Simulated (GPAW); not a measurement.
## Screening of a field by IrCl3 monolayer

Aim: the dipole that a field along the normal induces in IrCl3 monolayer.

Main program and level: GPAW 26.7.0; GPAW, PAW setups; layer in a repeated cell with vacuum, relaxation of atoms and in-plane cell, in the first sound run; inputs show where later runs differ.

**1. Starting point**

The cell holds 8 atoms: 6 Cl and 2 Ir. Its edges and angles: a = 6.028 Å, b = 6.028 Å, c = 16.749 Å, α = 90.0°, β = 90.0°, γ = 120.0°. Vacuum lies along c.

**2. Relaxing the atoms**

The atoms are relaxed first, since the surface dipole, and with it the work function, follows the positions of the outer layers.

Contents of run.py:

```python
import json
import numpy as np
from ase import Atoms
from ase.filters import FrechetCellFilter
from ase.optimize import BFGS
from gpaw import GPAW, PW

slab = Atoms(
    ['Cl', 'Cl', 'Cl', 'Ir', 'Ir', 'Cl', 'Cl', 'Cl'],
    positions=[
        [3.85808, 0.00000, 7.00000],
        [-1.92904, 3.34120, 7.00000],
        [1.08508, 1.87942, 7.00000],
        [-0.00000, 3.48041, 8.37444],
        [3.01413, 1.74021, 8.37444],
        [2.17017, 0.00000, 9.74888],
        [-1.08508, 1.87942, 9.74888],
        [1.92904, 3.34120, 9.74888]],
    cell=[[6.02825, 0.0, 0.0], [-3.01412, 5.22062, 0.0], [0.0, 0.0, 16.7489]],
    pbc=[True, True, True])

slab.calc = GPAW(mode=PW(600), xc='PBE', kpts={'size': (6, 6, 1), 'gamma': True},
                 occupations={'name': 'fermi-dirac', 'width': 0.05}, nbands='160%',
                 convergence={'density': 1e-05}, maxiter=200,
                 symmetry={'tolerance': 1e-3}, txt='slab.txt')
result = {}
# The in-plane cell is free; stress needs a cell that repeats along all three vectors
path = []
opt = BFGS(FrechetCellFilter(slab, mask=[1, 1, 0, 0, 0, 1]), maxstep=0.2)
opt.attach(lambda: path.append((slab.get_potential_energy(), slab.positions.tolist(), slab.get_forces().tolist())))
result['relaxed'] = bool(opt.run(fmax=0.02, steps=45))
result['path'] = path
result['cell'] = slab.cell.tolist()
print('in-plane lattice', slab.cell.cellpar().round(4)[[0, 1, 5]])
energy = slab.get_potential_energy()
fermi = slab.calc.get_fermi_level()
v = slab.calc.get_electrostatic_potential().mean((0, 1)) - fermi
n = slab.calc.get_pseudo_density().mean((0, 1))
L = slab.cell[2, 2]
z = np.arange(len(v)) * L / len(v)
low, high = slab.positions[:, 2].min(), slab.positions[:, 2].max()
below, above = np.interp([low - 4.8, high + 4.8], z, v)
slopes = [np.interp(x, z, np.gradient(v, z)) for x in (low - 4.8, high + 4.8)]
eps = np.array([[slab.calc.get_eigenvalues(k, s) for k in range(len(slab.calc.get_ibz_k_points()))]
                for s in range(slab.calc.get_number_of_spins())]) - fermi
top, bottom = eps[eps < 0].max(), eps[eps > 0].min()
dipole = slab.get_dipole_moment()[2]
print(f'energy {energy:.4f} eV, Fermi level {fermi:.4f} eV, dipole {dipole:.5f} e A')
print(f'potential 4.8 A off the faces, from the Fermi level: lower {below:.4f} eV, upper {above:.4f} eV')
print(f'slope of the potential there: lower {slopes[0]:.5f}, upper {slopes[1]:.5f} eV/A')
print(f'nearest levels on the mesh: {top:.4f} and {bottom:.4f} eV')
print('magnetic moment', round(slab.get_magnetic_moment(), 3))
result.update(energy=energy, fermi=fermi, dipole=dipole, below=below, above=above, slopes=slopes, edges=[top, bottom],
              z=z.tolist(), v=v.tolist(), n=n.tolist(), positions=slab.positions.tolist(),
              forces=slab.get_forces(apply_constraint=False).tolist(), moments=slab.get_magnetic_moments().tolist())
json.dump(result, open('result.json', 'w'))
```

Started as:

```console
$ OMP_NUM_THREADS=1 OPENBLAS_NUM_THREADS=1 python run.py
```

Log:

```text
Step          Energy          fmax
BFGS:    0      -33.545498        0.345325
BFGS:    1      -33.555746        0.315106
BFGS:    2      -33.617229        0.320321
BFGS:    3      -33.624007        0.292465
BFGS:    4      -33.647419        0.086325
BFGS:    5      -33.647864        0.082721
BFGS:    6      -33.653236        0.040597
BFGS:    7      -33.655651        0.024529
BFGS:    8      -33.656375        0.006258
in-plane lattice [  6.1254   6.1254 119.9999]
energy -33.6564 eV, Fermi level -1.9076 eV, dipole -0.00051 e A
potential 4.8 A off the faces, from the Fermi level: lower 5.1722 eV, upper 5.1731 eV
slope of the potential there: lower -0.00024, upper -0.00015 eV/A
nearest levels on the mesh: -0.9798 and 1.0056 eV
magnetic moment 0.0
```

Wall time 19 min (1 thread of Intel Xeon at 2.60GHz (Ice Lake), shared host); peak memory 0.76 GiB.

This run has no spin polarisation, although Ir can carry a moment.

This step gave:

| Item | Value |
| --- | --- |
| dipole along the normal | -5.08e-4 e·Å |
| levels nearest the Fermi level on the mesh | -0.9798, 1.006 eV from the Fermi level |

The electrostatic potential energy of an electron (without an applied field's), less the Fermi level, planar mean by z:

| z (Å) | electrostatic potential energy of an electron (without an applied field's), less the Fermi level, planar mean (eV) |
| --- | --- |
| 0.0 | 5.17 |
| 0.5 | 5.17 |
| 1.0 | 5.17 |
| 1.5 | 5.17 |
| 2.0 | 5.17 |
| 2.5 | 5.17 |
| 3.0 | 5.17 |
| 3.5 | 5.17 |
| 4.0 | 5.17 |
| 4.5 | 5.16 |
| 5.0 | 5.13 |
| 5.5 | 4.97 |
| 6.0 | 4.07 |
| 6.5 | -0.697 |
| 7.0 | -14.0 |
| 7.5 | -7.04 |
| 8.0 | -7.02 |
| 8.5 | -9.70 |
| 9.0 | -5.06 |
| 9.5 | -12.9 |
| 10.0 | -7.03 |
| 10.5 | 2.61 |
| 11.0 | 4.71 |
| 11.5 | 5.08 |
| 12.0 | 5.16 |
| 12.5 | 5.17 |
| 13.0 | 5.17 |
| 13.5 | 5.17 |
| 14.0 | 5.17 |
| 14.5 | 5.17 |
| 15.0 | 5.17 |
| 15.5 | 5.17 |
| 16.0 | 5.17 |
| 16.5 | 5.17 |

Pseudo valence density, planar mean against z:

| z (Å) | pseudo valence density, planar mean (e/Å³) |
| --- | --- |
| 0.00 | 0 |
| 0.52 | 0 |
| 0.87 | 0 |
| 1.40 | 0 |
| 1.74 | 0 |
| 2.27 | 0 |
| 2.62 | 1.3e-6 |
| 3.14 | 6.0e-6 |
| 3.66 | 3.1e-5 |
| 4.01 | 9.4e-5 |
| 4.54 | 5.0e-4 |
| 4.89 | 0.00158 |
| 5.41 | 0.00919 |
| 5.76 | 0.0305 |
| 6.28 | 0.171 |
| 6.80 | 0.432 |
| 7.15 | 0.446 |
| 7.68 | 0.490 |
| 8.03 | 0.644 |
| 8.55 | 0.857 |
| 8.90 | 0.507 |
| 9.42 | 0.509 |
| 9.77 | 0.423 |
| 10.29 | 0.272 |
| 10.82 | 0.0555 |
| 11.17 | 0.0167 |
| 11.69 | 0.00283 |
| 12.04 | 8.9e-4 |
| 12.56 | 1.6e-4 |
| 12.91 | 5.4e-5 |
| 13.43 | 1.1e-5 |
| 13.96 | 2.0e-6 |
| 14.31 | 0 |
| 14.83 | 0 |
| 15.18 | 0 |
| 15.70 | 0 |
| 16.05 | 0 |
| 16.57 | 0 |

The relaxation lowered the energy of the cell by 0.111 eV (energies extrapolated to zero smearing; the optimiser's log prints free energies). The largest force left on a free atom is 0.0063 eV/Å.

**3. Plane waves, PBE**

With the geometry fixed, the planar mean of the potential gives the vacuum level on each side.

This step: GPAW, PAW setups; slab in vacuum (GPAW 26.7.0).

The cell differs from the one that the last finished run ended in (c 16.749 → 16.591 Å).

Contents of run.py:

```python
import json
import numpy as np
from ase import Atoms
from gpaw import GPAW, PW

slab = Atoms(
    ['Cl', 'Cl', 'Cl', 'Ir', 'Ir', 'Cl', 'Cl', 'Cl'],
    positions=[
        [3.95632, -0.00000, 7.00000],
        [-1.97816, 3.42628, 7.00000],
        [1.08452, 1.87845, 7.00000],
        [-0.00000, 3.53648, 8.29532],
        [3.06269, 1.76825, 8.29532],
        [2.16906, -0.00000, 9.59064],
        [-1.08452, 1.87845, 9.59064],
        [1.97816, 3.42628, 9.59064]],
    cell=[[6.12537, -0.0, 0.0], [-3.06268, 5.30473, 0.0], [0.0, 0.0, 16.5906]],
    pbc=[True, True, False])

slab.calc = GPAW(mode=PW(400), xc='PBE', kpts={'size': (6, 6, 1), 'gamma': True},
                 occupations={'name': 'fermi-dirac', 'width': 0.05}, nbands='160%',
                 convergence={'density': 1e-05}, maxiter=200,
                 poissonsolver={'dipolelayer': 'xy'},
                 symmetry={'tolerance': 1e-3}, txt='slab.txt')
result = {}
energy = slab.get_potential_energy()
fermi = slab.calc.get_fermi_level()
v = slab.calc.get_electrostatic_potential().mean((0, 1)) - fermi
n = slab.calc.get_pseudo_density().mean((0, 1))
L = slab.cell[2, 2]
z = np.arange(len(v)) * L / len(v)
low, high = slab.positions[:, 2].min(), slab.positions[:, 2].max()
below, above = np.interp([low - 4.8, high + 4.8], z, v)
slopes = [np.interp(x, z, np.gradient(v, z)) for x in (low - 4.8, high + 4.8)]
eps = np.array([[slab.calc.get_eigenvalues(k, s) for k in range(len(slab.calc.get_ibz_k_points()))]
                for s in range(slab.calc.get_number_of_spins())]) - fermi
top, bottom = eps[eps < 0].max(), eps[eps > 0].min()
dipole = slab.get_dipole_moment()[2]
print(f'energy {energy:.4f} eV, Fermi level {fermi:.4f} eV, dipole {dipole:.5f} e A')
print(f'potential 4.8 A off the faces, from the Fermi level: lower {below:.4f} eV, upper {above:.4f} eV')
print(f'slope of the potential there: lower {slopes[0]:.5f}, upper {slopes[1]:.5f} eV/A')
print(f'nearest levels on the mesh: {top:.4f} and {bottom:.4f} eV')
print('magnetic moment', round(slab.get_magnetic_moment(), 3))
result.update(energy=energy, fermi=fermi, dipole=dipole, below=below, above=above, slopes=slopes, edges=[top, bottom],
              z=z.tolist(), v=v.tolist(), n=n.tolist(), positions=slab.positions.tolist(),
              forces=slab.get_forces(apply_constraint=False).tolist(), moments=slab.get_magnetic_moments().tolist())
json.dump(result, open('result.json', 'w'))
```

Log:

```text
energy -33.3938 eV, Fermi level -1.8789 eV, dipole 0.00127 e A
potential 4.8 A off the faces, from the Fermi level: lower 5.1789 eV, upper 5.1723 eV
slope of the potential there: lower -0.00006, upper 0.00007 eV/A
nearest levels on the mesh: -0.9785 and 1.0077 eV
magnetic moment 0.0
```

Run time: 82 s. Hardware: 1 thread; peak memory 0.34 GiB.

This step gave:

```yaml
dipole_along_the_normal: 0.001265 e·Å
levels_nearest_the_fermi_level_on_the_mesh: -0.9785, 1.008 eV from the Fermi level
upper_work_function: 5.172 eV
lower_work_function: 5.179 eV
upper_ionisation_energy: 6.151 eV
```

Electrostatic potential energy of an electron (without an applied field's), less the Fermi level, planar mean against z:

| z (Å) | electrostatic potential energy of an electron (without an applied field's), less the Fermi level, planar mean (eV) |
| --- | --- |
| 0 | 5.18 |
| 1 | 5.18 |
| 2 | 5.18 |
| 3 | 5.18 |
| 4 | 5.18 |
| 5 | 5.13 |
| 6 | 3.74 |
| 7 | -14.6 |
| 8 | -7.98 |
| 9 | -5.20 |
| 10 | -4.70 |
| 11 | 4.81 |
| 12 | 5.16 |
| 13 | 5.17 |
| 14 | 5.17 |
| 15 | 5.17 |
| 16 | 5.17 |

The pseudo valence density, planar mean by z:

| z (Å) | pseudo valence density, planar mean (e/Å³) |
| --- | --- |
| 3 | 5.5e-6 |
| 4 | 1.2e-4 |
| 5 | 0.00310 |
| 6 | 0.0917 |
| 7 | 0.436 |
| 8 | 0.716 |
| 9 | 0.497 |
| 10 | 0.389 |
| 11 | 0.0228 |
| 12 | 8.0e-4 |
| 13 | 3.4e-5 |

The layer is gapped, so the Fermi level lies somewhere inside the gap, set by smearing and numerics, and these work functions are no property of the material; the band edges below the vacuum level are. The potential is flat to 6.6e-5 eV/Å where it is read, so the vacuum is wide enough.

**4. In a field**

A uniform field along the normal polarises the slab; the atoms stay fixed, so this is the electronic response alone.

Changes to run.py since step 3:

```diff
@@ -4,2 +4,3 @@
 from gpaw import GPAW, PW
+from gpaw.external import ConstantElectricField
 
@@ -23,2 +24,3 @@
                  poissonsolver={'dipolelayer': 'xy'},
+                 external=ConstantElectricField(-0.2, [0, 0, 1]),
                  symmetry={'tolerance': 1e-3}, txt='slab.txt')
```

Log:

```text
energy -33.4082 eV, Fermi level -1.8782 eV, dipole -0.14420 e A
potential 4.8 A off the faces, from the Fermi level: lower 4.7738 eV, upper 5.5772 eV
slope of the potential there: lower -0.00015, upper -0.00001 eV/A
nearest levels on the mesh: -0.9798 and 1.0054 eV
magnetic moment 0.0
```

The job ended after 4 min (1 thread; peak memory 0.51 GiB).

This step gave:

| Item | Value |
| --- | --- |
| dipole along the normal | -0.1442 e·Å |
| levels nearest the Fermi level on the mesh | -0.9798, 1.005 eV from the Fermi level |
| potential below the slab, the applied field's own ramp left out | 4.774 eV from the Fermi level |
| potential above the slab, the applied field's own ramp left out | 5.577 eV from the Fermi level |

Table of electrostatic potential energy of an electron (without an applied field's), less the Fermi level, planar mean by z:

| z (Å) | electrostatic potential energy of an electron (without an applied field's), less the Fermi level, planar mean (eV) |
| --- | --- |
| 0.0 | 5.18 |
| 0.5 | 4.77 |
| 1.0 | 4.77 |
| 1.5 | 4.77 |
| 2.0 | 4.77 |
| 2.5 | 4.77 |
| 3.0 | 4.77 |
| 3.5 | 4.77 |
| 4.0 | 4.77 |
| 4.5 | 4.76 |
| 5.0 | 4.73 |
| 5.5 | 4.52 |
| 6.0 | 3.38 |
| 6.5 | -2.67 |
| 7.0 | -14.9 |
| 7.5 | -6.10 |
| 8.0 | -8.03 |
| 8.5 | -9.00 |
| 9.0 | -5.08 |
| 9.5 | -14.0 |
| 10.0 | -4.40 |
| 10.5 | 3.56 |
| 11.0 | 5.20 |
| 11.5 | 5.50 |
| 12.0 | 5.56 |
| 12.5 | 5.57 |
| 13.0 | 5.58 |
| 13.5 | 5.58 |
| 14.0 | 5.58 |
| 14.5 | 5.58 |
| 15.0 | 5.58 |
| 15.5 | 5.58 |
| 16.0 | 5.58 |

The dipole is now -0.144 e Å, against 0.0013 in the run without a field.

**5. In a field**

Changes to run.py since step 4:

```diff
@@ -24,3 +24,3 @@
                  poissonsolver={'dipolelayer': 'xy'},
-                 external=ConstantElectricField(-0.2, [0, 0, 1]),
+                 external=ConstantElectricField(-0.1, [0, 0, 1]),
                  symmetry={'tolerance': 1e-3}, txt='slab.txt')
```

Log:

```text
energy -33.3974 eV, Fermi level -1.8769 eV, dipole -0.07209 e A
potential 4.8 A off the faces, from the Fermi level: lower 4.9729 eV, upper 5.3745 eV
slope of the potential there: lower -0.00010, upper 0.00003 eV/A
nearest levels on the mesh: -0.9805 and 1.0052 eV
magnetic moment 0.0
```

It took 3.8 min on 1 thread; peak memory 0.52 GiB.

This step gave:

* dipole along the normal: -0.07209 e·Å
* levels nearest the Fermi level on the mesh: -0.9805, 1.005 eV from the Fermi level
* potential below the slab, the applied field's own ramp left out: 4.973 eV from the Fermi level
* potential above the slab, the applied field's own ramp left out: 5.375 eV from the Fermi level

The electrostatic potential energy of an electron (without an applied field's), less the Fermi level, planar mean by z:

z (Å), electrostatic potential energy of an electron (without an applied field's), less the Fermi level, planar mean (eV) and a bar from the least value:
```
      0.0        5.2 ##############################
      0.5        5.0 #############################
      1.0        5.0 #############################
      1.5        5.0 #############################
      2.0        5.0 #############################
      2.5        5.0 #############################
      3.0        5.0 #############################
      3.5        5.0 #############################
      4.0        5.0 #############################
      4.5        5.0 #############################
      5.0        4.9 #############################
      5.5        4.7 #############################
      6.0        3.6 ###########################
      6.5       -2.5 ##################
      7.0      -14.8 
      7.5       -6.0 #############
      8.0       -8.0 ##########
      8.5       -9.0 #########
      9.0       -5.1 ##############
      9.5      -14.1 #
     10.0       -4.6 ###############
     10.5        3.4 ###########################
     11.0        5.0 #############################
     11.5        5.3 ##############################
     12.0        5.4 ##############################
     12.5        5.4 ##############################
     13.0        5.4 ##############################
     13.5        5.4 ##############################
     14.0        5.4 ##############################
     14.5        5.4 ##############################
     15.0        5.4 ##############################
     15.5        5.4 ##############################
     16.0        5.4 ##############################
```

The dipole is now -0.0721 e Å, against 0.0013 in the run without a field.

**6. Field on**

Changes to run.py since step 5:

```diff
@@ -24,3 +24,3 @@
                  poissonsolver={'dipolelayer': 'xy'},
-                 external=ConstantElectricField(-0.1, [0, 0, 1]),
+                 external=ConstantElectricField(-0.05, [0, 0, 1]),
                  symmetry={'tolerance': 1e-3}, txt='slab.txt')
```

Log:

```text
energy -33.3947 eV, Fermi level -1.8767 eV, dipole -0.03605 e A
potential 4.8 A off the faces, from the Fermi level: lower 5.0730 eV, upper 5.2738 eV
slope of the potential there: lower -0.00008, upper 0.00004 eV/A
nearest levels on the mesh: -0.9805 and 1.0053 eV
magnetic moment 0.0
```

It took 4 min on 1 thread; peak memory 0.52 GiB.

Electrostatic potential energy of an electron (without an applied field's), less the Fermi level, planar mean against z:

z (Å), electrostatic potential energy of an electron (without an applied field's), less the Fermi level, planar mean (eV) and a bar from the least value:
```
      0.0        5.2 ##############################
      0.5        5.1 ##############################
      1.0        5.1 ##############################
      1.5        5.1 ##############################
      2.0        5.1 ##############################
      2.5        5.1 ##############################
      3.0        5.1 ##############################
      3.5        5.1 ##############################
      4.0        5.1 ##############################
      4.5        5.1 ##############################
      5.0        5.0 ##############################
      5.5        4.8 #############################
      6.0        3.6 ############################
      6.5       -2.4 ##################
      7.0      -14.7 
      7.5       -6.0 #############
      8.0       -8.0 ##########
      8.5       -9.0 #########
      9.0       -5.2 ##############
      9.5      -14.2 #
     10.0       -4.6 ###############
     10.5        3.3 ###########################
     11.0        4.9 #############################
     11.5        5.2 ##############################
     12.0        5.3 ##############################
     12.5        5.3 ##############################
     13.0        5.3 ##############################
     13.5        5.3 ##############################
     14.0        5.3 ##############################
     14.5        5.3 ##############################
     15.0        5.3 ##############################
     15.5        5.3 ##############################
     16.0        5.3 ##############################
```

**7. In a field**

Changes to run.py since step 6:

```diff
@@ -24,3 +24,3 @@
                  poissonsolver={'dipolelayer': 'xy'},
-                 external=ConstantElectricField(-0.05, [0, 0, 1]),
+                 external=ConstantElectricField(0.05, [0, 0, 1]),
                  symmetry={'tolerance': 1e-3}, txt='slab.txt')
```

Log:

```text
energy -33.3947 eV, Fermi level -1.8767 eV, dipole 0.03605 e A
potential 4.8 A off the faces, from the Fermi level: lower 5.2738 eV, upper 5.0730 eV
slope of the potential there: lower -0.00004, upper 0.00008 eV/A
nearest levels on the mesh: -0.9805 and 1.0053 eV
magnetic moment 0.0
```

Wall time 4 min (1 thread); peak memory 0.51 GiB.

**8. In a field**

Changes to run.py since step 7:

```diff
@@ -24,3 +24,3 @@
                  poissonsolver={'dipolelayer': 'xy'},
-                 external=ConstantElectricField(0.05, [0, 0, 1]),
+                 external=ConstantElectricField(0.1, [0, 0, 1]),
                  symmetry={'tolerance': 1e-3}, txt='slab.txt')
```

Log:

```text
energy -33.3974 eV, Fermi level -1.8769 eV, dipole 0.07210 e A
potential 4.8 A off the faces, from the Fermi level: lower 5.3745 eV, upper 4.9729 eV
slope of the potential there: lower -0.00003, upper 0.00010 eV/A
nearest levels on the mesh: -0.9805 and 1.0052 eV
magnetic moment 0.0
```

The job ended after 4.1 min (1 thread; peak memory 0.52 GiB).

The dipole is now 0.0721 e Å, against 0.0013 in the run without a field.

(Part 1 of 2 ends here.)

[Logs are printed without paths, hosts, clocks, repeated set-up lines and the standing remarks that a program may print on its own settings, such as how far it seeks lower states.]

[Hosts, paths, dates, database ids (printed as entryN), source tags and the programs' standing remarks are cut or masked in the printed files.]
